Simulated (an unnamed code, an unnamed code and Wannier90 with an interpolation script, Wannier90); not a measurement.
# G0W0 band structure of GaP (F-43m), part 2 of 3

Wanted: quasiparticle gap and band widths of GaP (F-43m) over the whole zone.

unnamed code; LDA, Wannier functions and G0W0, plane waves, PAW. Known limits of the many-body steps: not at the basis limit; no spin-orbit coupling.

So far. Step 2 (LDA bands): The gap is indirect, with the least direct gap 0.16 eV higher.

## 4. Wannier functions by Wannier90 (Ga:4s Ga:4p P:3p) on 16×16×16

Localised functions give a small Hamiltonian that interpolates between mesh points at no cost.

This step: maximally localised Wannier functions from the overlaps of LDA states (plane waves, PAW).

Contents of w.win:

```
num_iter = 1200
conv_tol = 1.0e-8
conv_window = 5
dis_num_iter = 4000
dis_conv_tol = 1.0e-8
dis_mix_ratio = 0.7
write_hr = true
use_ws_distance = false
num_print_cycles = 50
! dft wannier90 interface
! projections by site (counted from 0) and shell: 0 4S, 0 4P, 1 3P
! states of the run's bands (counted from 1): 1-17
num_bands = 17
num_wann  = 7
dis_win_min = -0.16
dis_win_max = 18.73
dis_froz_min = -0.16
dis_froz_max = 10.59
guiding_centres = true

begin unit_cell_cart
Ang
                      0.0                  2.72525                  2.72525
                  2.72525                      0.0                  2.72525
                  2.72525                  2.72525                      0.0
end unit_cell_cart

begin atoms_frac
Ga                       0.0                      0.0                      0.0
P                       0.75                     0.75                     0.75
end atoms_frac

mp_grid = 16 16 16

[... the mesh's points ...]
```

Started as:

```
$ OMP_NUM_THREADS=1 mpirun -n 8 wannier90.x w > wannier90.x.log
```

Numbers of over 12 decimals in the logs are rounded to 6 here.

What it wrote:

```text
TEM
                                    ------

                              Lattice Vectors (Ang)
                    a_1     0.000000   2.725250   2.725250
                    a_2     2.725250   0.000000   2.725250
                    a_3     2.725250   2.725250   0.000000

                   Unit Cell Volume:      40.48080  (Ang^3)

                        Reciprocal-Space Vectors (Ang^-1)
                    b_1    -1.152772   1.152772   1.152772
                    b_2     1.152772  -1.152772   1.152772
                    b_3     1.152772   1.152772  -1.152772

 *----------------------------------------------------------------------------*
 |   Site       Fractional Coordinate          Cartesian Coordinate (Ang)     |
 +----------------------------------------------------------------------------+
 | ga   1   0.00000   0.00000   0.00000   |    0.00000   0.00000   0.00000    |
 | p    1   0.75000   0.75000   0.75000   |    4.08788   4.08788   4.08788    |
 *----------------------------------------------------------------------------*
                                ------------
                                K-POINT GRID
                                ------------

             Grid size = 16 x 16 x 16      Total points = 4096

 *---------------------------------- MAIN ------------------------------------*
 |  Number of Wannier Functions               :                 7             |
 |  Number of Objective Wannier Functions     :                 7             |
 |  Number of input Bloch states              :                17             |
 |  Output verbosity (1=low, 5=high)          :                 1             |
 |  Timing Level (1=low, 5=high)              :                 1             |
 |  Optimisation (0=memory, 3=speed)          :                 3             |
 |  Length Unit                               :               Ang             |
 |  Post-processing setup (write *.nnkp)      :                 F             |
 |  Using Gamma-only branch of algorithms     :                 F             |
 *----------------------------------------------------------------------------*
 *------------------------------- WANNIERISE ---------------------------------*
 |  Total number of iterations                :              1200             |
 |  Number of CG steps before reset           :                 5             |
 |  Trial step length for line search         :             2.000             |
 |  Convergence tolerence                     :         0.100E-07             |
 |  Convergence window                        :                 5             |
 |  Iterations between writing output         :                50             |
 |  Iterations between backing up to disk     :               100             |
 |  Write r^2_nm to file                      :                 F             |
 |  Write xyz WF centres to file              :                 F             |
 |  Write on-site energies <0n|H|0n> to file  :                 F             |
 |  Use guiding centre to control phases      :                 T             |
 |  Use phases for initial projections        :                 F             |
 |  Iterations before starting guiding centres:                 0             |
 |  Iterations between using guiding centres  :                 1             |
 *----------------------------------------------------------------------------*
 *------------------------------- DISENTANGLE --------------------------------*
 |  Using band disentanglement                :                 T             |
 |  Total number of iterations                :              4000             |
 |  Mixing ratio                              :             0.700             |
 |  Convergence tolerence                     :         1.000E-08             |
 |  Convergence window                        :                 3             |
 *----------------------------------------------------------------------------*
 *-------------------------------- PLOTTING ----------------------------------*
 |  Plotting Hamiltonian in WF basis          :                 T             |
 *----------------------------------------------------------------------------*

 *---------------------------------- K-MESH ----------------------------------*
 +----------------------------------------------------------------------------+
 |                    Distance to Nearest-Neighbour Shells                    |
 |                    ------------------------------------                    |
 |          Shell             Distance (Ang^-1)          Multiplicity         |
 |          -----             -----------------          ------------         |
 |             1                   0.124791                      8            |
 |             2                   0.144097                      6            |
 |             3                   0.203783                     12            |
 |             4                   0.238957                     24            |
 |             5                   0.249583                      8            |
 |             6                   0.288193                      6            |
 |             7                   0.314051                     24            |
 |             8                   0.322210                     24            |
[...]
A_mn = <psi_m|g_n> --> S = A.A^+ --> U = S^-1/2.A
   In dis_project... done
   Using an inner window (linner = T)
   In dis_proj_froz... done

                   Extraction of optimally-connected subspace
                   ------------------------------------------
 +---------------------------------------------------------------------+<-- DIS
 |  Iter     Omega_I(i-1)      Omega_I(i)      Delta (frac.)           |<-- DIS
 +---------------------------------------------------------------------+<-- DIS
       1      28.73851795      25.30023534       1.359E-01              <-- DIS
       2      25.73155556      24.06313583       6.934E-02              <-- DIS
       3      24.33476768      23.30561125       4.416E-02              <-- DIS
      50      20.49053022      20.48690054       1.772E-04              <-- DIS
     100      20.42480684      20.42464832       7.761E-06              <-- DIS
     150      20.42075858      20.42076818      -4.701E-07              <-- DIS
     200      20.42052238      20.42052763      -2.572E-07              <-- DIS
     250      20.42051120      20.42051266      -7.133E-08              <-- DIS
     300      20.42051135      20.42051172      -1.805E-08              <-- DIS

             <<<      Delta < 1.000E-08  over  3 iterations     >>>
             <<< Disentanglement convergence criteria satisfied >>>

        Final Omega_I    20.42051168 (Ang^2)

 +----------------------------------------------------------------------------+

 Writing checkpoint file w.chk... done

 *------------------------------- WANNIERISE ---------------------------------*
 +--------------------------------------------------------------------+<-- CONV
 | Iter  Delta Spread     RMS Gradient      Spread (Ang^2)            |<-- CONV
 +--------------------------------------------------------------------+<-- CONV

 ------------------------------------------------------------------------------
 Initial State
  WF centre and spread    1  (  0.000000, -0.000000, -0.000000 )     3.80339287
  WF centre and spread    2  ( -0.000000,  0.000000,  0.000000 )     4.79658675
  WF centre and spread    3  ( -0.000000, -0.000000, -0.000000 )     4.79658675
  WF centre and spread    4  ( -0.000000,  0.000000, -0.000000 )     4.79658675
  WF centre and spread    5  (  4.087875,  4.087875,  4.087875 )     2.94527520
  WF centre and spread    6  (  4.087875,  4.087875,  4.087875 )     2.94527520
  WF centre and spread    7  (  4.087875,  4.087875,  4.087875 )     2.94527520
  Sum of centres and spreads ( 12.263625, 12.263625, 12.263625 )    27.02897871

      0     0.270E+02     0.0000000000       27.0289787060       6.25  <-- CONV
        O_D=      0.4095168 O_OD=      6.1989503 O_TOT=     27.0289787 <-- SPRD
 ------------------------------------------------------------------------------
 Cycle:      1
  WF centre and spread    1  (  0.000000, -0.000000, -0.000000 )     3.71850798
  WF centre and spread    2  ( -0.000000,  0.000000,  0.000000 )     4.74460170
  WF centre and spread    3  ( -0.000000, -0.000000, -0.000000 )     4.74460170
[...]
Sum of centres and spreads ( 12.263625, 12.263625, 12.263625 )    26.66490935

      1    -0.364E+00     0.1907592761       26.6649093509       6.29  <-- CONV
        O_D=      0.3597598 O_OD=      5.8846379 O_TOT=     26.6649094 <-- SPRD
 Delta: O_D= -0.4975699E-01 O_OD= -0.3143124E+00 O_TOT= -0.3640694E+00 <-- DLTA
 ------------------------------------------------------------------------------
 Cycle:     50
[...]
Sum of centres and spreads ( 12.263625, 12.263625, 12.263625 )    26.00882957

     50    -0.192E-04     0.0018241348       26.0088295725       8.23  <-- CONV
        O_D=      0.3715715 O_OD=      5.2167463 O_TOT=     26.0088296 <-- SPRD
 Delta: O_D=  0.1980775E-04 O_OD= -0.3904703E-04 O_TOT= -0.1923928E-04 <-- DLTA
 ------------------------------------------------------------------------------
 Cycle:    100
[...]
Sum of centres and spreads ( 12.263625, 12.263625, 12.263625 )    26.00871014

    100    -0.234E-07     0.0000740912       26.0087101371      10.17  <-- CONV
        O_D=      0.3716108 O_OD=      5.2165876 O_TOT=     26.0087101 <-- SPRD
 Delta: O_D=  0.1772796E-07 O_OD= -0.4116054E-07 O_TOT= -0.2343258E-07 <-- DLTA
 ------------------------------------------------------------------------------

             <<<     Delta < 1.000E-08  over  5 iterations     >>>
             <<< Wannierisation convergence criteria satisfied >>>

 Final State
[...]
WF centre and spread    3  ( -0.000000, -0.000000, -0.000000 )     4.68907243
  WF centre and spread    4  ( -0.000000,  0.000000,  0.000000 )     4.68907243
  WF centre and spread    5  (  4.087875,  4.087875,  4.087875 )     2.81919544
  WF centre and spread    6  (  4.087875,  4.087875,  4.087875 )     2.81919544
  WF centre and spread    7  (  4.087875,  4.087875,  4.087875 )     2.81919544
  Sum of centres and spreads ( 12.263625, 12.263625, 12.263625 )    26.00870973

         Spreads (Ang^2)       Omega I      =    20.420511676
        ================       Omega D      =     0.371612215
                               Omega OD     =     5.216585841
    Final Spread (Ang^2)       Omega Total  =    26.008709733
 ------------------------------------------------------------------------------

 Writing checkpoint file w.chk... done

 *---------------------------------------------------------------------------*
 |                               PLOTTING                                    |
 *---------------------------------------------------------------------------*

 All done: wannier90 exiting
```

Numbers from this step:

* gauge-invariant spread: 20.42 Å²
* diagonal spread: 0.3716 Å²
* off-diagonal spread: 5.217 Å²
* total spread: 26.01 Å²
* disentanglement steps: 324
* r.m.s. interpolation error: 0.001001 eV
* r.m.s. error near the gap: 0.001339 eV

Near the gap the model misses directly solved bands by 1.3 meV r.m.s. and by 5 meV at most in the window tested. This tests the starting bands, not the corrections carried with them.

Wannier functions, by row:

```tsv
function	x (Å)	y (Å)	z (Å)	spread (Å²)	nearest atom	distance (Å)
1	0	0	0	3.484	Ga1	0
2	0	0	0	4.689	Ga1	0
3	0	0	0	4.689	Ga1	0
4	0	0	0	4.689	Ga1	0
5	4.088	4.088	4.088	2.819	P2	0
6	4.088	4.088	4.088	2.819	P2	0
7	4.088	4.088	4.088	2.819	P2	0
```

Frozen up to 3.75 eV; above it the model need not follow the bands. Electronic bands along the path, in eV, zero at the valence-band top:

```tsv
point	band 7	band 8	band 9	band 10	band 11	band 12	band 13
Γ	0.00	0.00	0.00	1.61	3.79	3.79	3.79
halfway	-3.74	-1.70	-1.70	2.04	3.57	6.64	6.64
X	-6.85	-2.71	-2.71	1.50	1.68	10.43	10.43
halfway	-6.80	-3.28	-2.60	1.70	2.62	9.56	9.78
U	-6.64	-3.99	-2.28	2.04	4.78	8.21	8.83
jump to K	-6.64	-3.99	-2.28	2.04	4.78	8.21	8.83
halfway	-4.30	-2.49	-0.67	3.15	4.95	5.02	5.78
Γ	0.00	0.00	0.00	1.61	3.79	3.79	3.79
halfway	-3.94	-0.67	-0.67	1.99	4.70	4.70	6.35
L	-6.72	-1.13	-1.13	1.50	4.72	4.72	8.17
halfway	-6.50	-3.25	-1.96	3.33	4.21	6.41	8.15
W	-6.64	-3.62	-3.47	4.62	4.76	5.96	6.72
halfway	-6.75	-3.20	-3.13	2.63	2.81	8.47	9.00
X	-6.85	-2.71	-2.71	1.50	1.68	10.43	10.43
```

The same for Kohn-Sham, solved directly:

```tsv
point	band 7	band 8	band 9	band 10	band 11	band 12	band 13
Γ	0.00	0.00	0.00	1.61	3.79	3.79	3.79
X	-6.85	-2.71	-2.71	1.50	1.68	10.43	10.43
U	-6.64	-3.99	-2.28	2.04	4.68	8.10	8.13
K	-6.64	-3.99	-2.28	2.04	4.68	8.10	8.13
Γ	0.00	0.00	0.00	1.61	3.79	3.79	3.79
L	-6.72	-1.13	-1.13	1.50	4.62	4.62	8.05
W	-6.64	-3.62	-3.47	4.59	4.76	5.96	6.00
X	-6.85	-2.71	-2.71	1.50	1.68	10.43	10.43
```

The first set of electronic bands as a text plot (rows in eV, shown from -6.9 to 3.8 only):

```
    3.6 |+++++++        +             ++               +    +
    3.1 |       +            +++++                   ++      +
    2.7 |  ++    +     +    +     +++               +
    2.2 |    +++  ++      ++             +++       +          +
    1.8 |++     +   ++++++           ++++   ++++  +            ++
    1.3 |        ++++++                         ++              +
    0.9 |
    0.5 |
    0.0 |**                         ******
   -0.4 | **                     *****  * **
   -0.9 |   *                  **           ****
   -1.3 |  * **              **   ***    *      *****
   -1.8 |      *            *    *                 * **
   -2.2 |   *   **       ***              *         *  *
   -2.6 |         *******       * **                 *  *      **
   -3.1 |    **        *       *           *          *  *   **
   -3.5 |      *        *    **  *                     *  ****
   -4.0 |                ****               *           **
   -4.4 |       *               *
   -4.9 |                      *             *
   -5.3 |        *                            *
   -5.7 |                    **
   -6.2 |         **        *                  *
   -6.6 |           ********                    *****************
         Γ           X  U|K            Γ         L        W     X
```

## 5. G0W0 at every point of the mesh: 8×8×8 mesh, 186 empty bands, screening to 160 eV

Now the one-shot GW correction: screening in the RPA, then the self-energy of the levels asked for.

This step: G0W0 on LDA, plane waves, PAW.

Contents of input.yaml:

```yaml
crystal:
  lattice:
    - [0.0, 2.72525, 2.72525]
    - [2.72525, 0.0, 2.72525]
    - [2.72525, 2.72525, 0.0]
  atoms:
    - { symbol: Ga, position: [0.0, 0.0, 0.0] }
    - { symbol: P, position: [0.75, 0.75, 0.75] }
kpoints:
  mp_grid: { grid: [8, 8, 8] }
hamiltonian:
  xc: lda
scf:
  occupations: { method: fixed }
gw:
  n_empty_bands: 186
  ecut_chi: 160.0
  qp_bands: [v3, c4]
  screening: { model: contour_deformation }
```

Started as:

```
$ dft run input.yaml --threads 12 --pin off --max-ram 22118MiB --backend cpu --events-out ev --progress --plain --runs-dir out
```

What it wrote:

```text
[...]
Crystal: 2 atoms, lattice volume = 40.481 Å³
Basis set: ecut = 420 eV, 749 PW (Γ)
Bands: 13, of which v1, the nominal top of the filled ones, is band 9 counted from 1 (8 counted from 0)
Symmetry: 24 space group operations
[...]
k-points: 29 of 512 (time reversal used)
[...]
SCF iter   1: F=—  HF=-4433.760282 eV  |F-HF|=—  |Δ(HF+E_count)|=         —  Δρ=6.34e-3  dr2=1.69e-2  ethr=1.77e-3  ⟨swp⟩=5.0  Hψ=1995  notcnv=0  defer=49
[...]
SCF iter   6: F=-4433.754006 eV  HF=-4433.754006 eV  |F-HF|=6.89e-9  |Δ(HF+E_count)|=   1.49e-8  Δρ=4.09e-6  dr2=8.58e-9  ethr=5.56e-10  ⟨swp⟩=6.9  Hψ=1764  notcnv=0
SCF 1 converged in 6 iterations: F = -4433.754006 eV  dr2 = 8.58e-9
[...]
G₀W₀ screening: q 1/29
[... further progress lines ...]
SCF converged after 6 iterations
Free energy (F): -4433.754006 eV
[...]
Internal energy: -4433.754006 eV  (E = F + TS)
E sigma→0 (E₀):  -4433.754006 eV
Fermi energy:    6.841084 eV
[...]
--- Band table (eV; the first three rows and the last of 29) ---
  k-point 0: bands = [... 5 lower, -5.6784, 6.8411, 6.8411, 6.8411, 8.4498, 10.6273, 10.6273, 10.6273]
  k-point 1: bands = [... 5 lower, -5.4762, 5.1631, 6.6069, 6.6069, 9.1204, 10.9795, 10.9795, 11.1779]
  k-point 2: bands = [... 5 lower, -4.9014, 2.9037, 6.1692, 6.1692, 8.8286, 11.4879, 11.4879, 13.0179]
  k-point 28: bands = [... 5 lower, -2.5836, 0.1961, 3.2200, 3.3672, 11.4297, 11.6027, 12.7992, 12.8416]
--- G₀W₀: contour deformation, 7 samples at zero and on the imaginary axis and 3 off it, 512 q-points, 186 empty bands' worth ---
  eigenvalues of the whole cell's RPA ε∞ on this k-mesh (on a slab, of 1 + 4πα/V) = 11.5248, 11.5248, 11.5248; static W/v taken at q = 0 is 0.086770
  bands read: the sum over 195 bands ends inside a degenerate multiplet in 2 slots, whose members it reads at an even weight; the widest, k=3: bands 195 to 196 (counted from 1) at 1/2 each
    ik  band        ε_KS         Σx   Σc(E_QP)       V_xc       Z   E_QP_lin       E_QP  E_QP is
     0     7      6.8411   -17.0093     0.9636   -15.5992  0.7643     6.3926     6.3946  root
     0     8      6.8411   -17.0093     0.9636   -15.5992  0.7643     6.3926     6.3946  root
     0     9      6.8411   -17.0093     0.9636   -15.5992  0.7643     6.3926     6.3946  root
     0    10      8.4498   -11.0706    -4.1492   -15.7334  0.7777     8.9662     8.9634  root
     0    11     10.6273    -7.5563    -4.4736   -12.4047  0.7712    11.0043    11.0021  root
     0    12     10.6273    -7.5563    -4.4736   -12.4047  0.7712    11.0043    11.0021  root
     0    13     10.6273    -7.5563    -4.4736   -12.4047  0.7712    11.0043    11.0021  root
     1     7      5.1631   -16.8346     1.3334   -15.1054  0.7536     4.7649     4.7672  root
     1     8      6.6069   -16.7964     1.0234   -15.3243  0.7635     6.1561     6.1582  root
     1     9      6.6069   -16.7964     1.0234   -15.3243  0.7635     6.1561     6.1582  root
     1    10      9.1204   -10.1574    -4.1905   -14.8037  0.7745     9.5786     9.5762  root
     1    11     10.9795    -7.6705    -4.5929   -12.6379  0.7656    11.3562    11.3539  root
     1    12     10.9795    -7.6705    -4.5929   -12.6379  0.7656    11.3562    11.3539  root
     1    13     11.1779    -8.3685    -4.5875   -13.3018  0.7620    11.5261    11.5238  root
[...]
28     9      3.3672   -15.0511     2.2216   -12.3448  0.7265     2.8763     2.8825  root
    28    10     11.4297    -7.3450    -4.5908   -12.1557  0.7585    11.6506    11.6496  root
    28    11     11.6027    -8.8998    -5.2876   -14.6582  0.7334    12.0790    12.0736  root
    28    12     12.7992    -6.9138    -5.3514   -12.6064  0.7421    13.1408    13.1403  root
    28    13     12.8416    -6.2614    -4.9426   -11.4430  0.7536    13.0809    13.0805  root
```

Wall time 8.2 min (12 threads); peak memory 1.4 GiB; 47 min of CPU time.

This step gave:

| Item | Value |
| --- | --- |
| bands summed | 195 |
| RPA ε∞ on this mesh (eigenvalues) | 11.52, 11.52, 11.52 |
| plane waves in the screening matrix | 169 |
| q-points in the mesh | 512 |
| G0W0 gap on the mesh | 2.142 eV |
| k of the valence top | 0, 0, 0 |
| k of the conduction bottom | 0, -0.5, -0.5 |
| starting gap on the mesh | 1.491 eV |
| Z at the valence top | 0.7643 |
| Z at the conduction bottom | 0.7920 |
| least direct G0W0 gap on the computed points | 2.569 eV |

The gap on the mesh goes from 1.49 eV to 2.14 eV, a correction of +0.65 eV. Between the two edge states, bare exchange in place of the xc potential would open the gap by 5.42 eV, and correlation takes back 4.77 eV. The start differs from the 1.45 eV found before because this mesh misses an edge.

[end of part 2 of 3]

[Paths, hosts, dates, memory and timing lines, banners, echoed tables and standing remarks are left out of the program output.]

[Logs are printed without paths, hosts, clocks, repeated set-up lines and the standing remarks that a program may print on its own settings, such as how far it seeks lower states.]

[Runs of the session that timed out or met a known fault of the program may be left out.]

[Hosts, paths, dates, database ids (printed as entryN), source tags and the programs' standing remarks are cut or masked in the printed files.]
